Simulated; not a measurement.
Planning a run of the program on ZrS2 (2H monolayer). The input:

```yaml
crystal:
  lattice:
    - [3.5252198876, 0.0, 0.0]
    - [-1.7626099438, 3.0529299766, 0.0]
    - [0.0, 0.0, 29.5]
  atoms:
    - { symbol: Zr, position: [0.3333333333, 0.6666666667, 0.5] }
    - { symbol: S, position: [0.6666666667, 0.3333333333, 0.5531178447] }
    - { symbol: S, position: [0.6666666667, 0.3333333333, 0.4468821553] }
  periodic: [true, true, false]
kpoints:
  mp_grid: { grid: [9, 9, 1] }
  band_path:
    path:
      - [0, 0, 0]
      - [0.5, 0, 0]
      - [0.3333333333333, 0.3333333333333, 0]
      - [0, 0, 0]
    npoints: 10
hamiltonian:
  xc: pbesol
  pseudopotentials: { kind: paw_fr, paw: { folder: soft_1 }, xc_functional: pbe }
scf:
  occupations: { method: fermi_dirac, width: 0.02 }
  n_extra_bands: 10
magnetization:
  noncollinear: true
  spin_orbit: true
output:
  eigenvalues: true
  forces: true
  stress: true
```

```sh
dft run input.yaml --threads 4 --pin off --max-ram 17510MiB --backend cpu --events-out ev --progress --plain --runs-dir out
```

Question: How long will it take on 4 threads of Arm Neoverse V1, shared host, and how much memory?

It took 25 s; on shared hardware allow 13 s to 50 s. Peak host memory was 1.2 GiB. The sizes that set the cost: 6153 plane waves a state, 12 irreducible k points and 8 SCF cycles.

[Paths, hosts, dates, memory and timing lines, banners, echoed tables and standing remarks are left out of the program output.]

[Logs are printed without paths, hosts, clocks, repeated set-up lines and the standing remarks that a program may print on its own settings, such as how far it seeks lower states.]

[Runs of the session that timed out or met a known fault of the program may be left out.]

[Cells called generated may have been cut or substituted from an entry of the Crystallography Open Database or the Materials Project.]

[Hosts, paths, dates, database ids (printed as entryN), source tags and the programs' standing remarks are cut or masked in the printed files.]
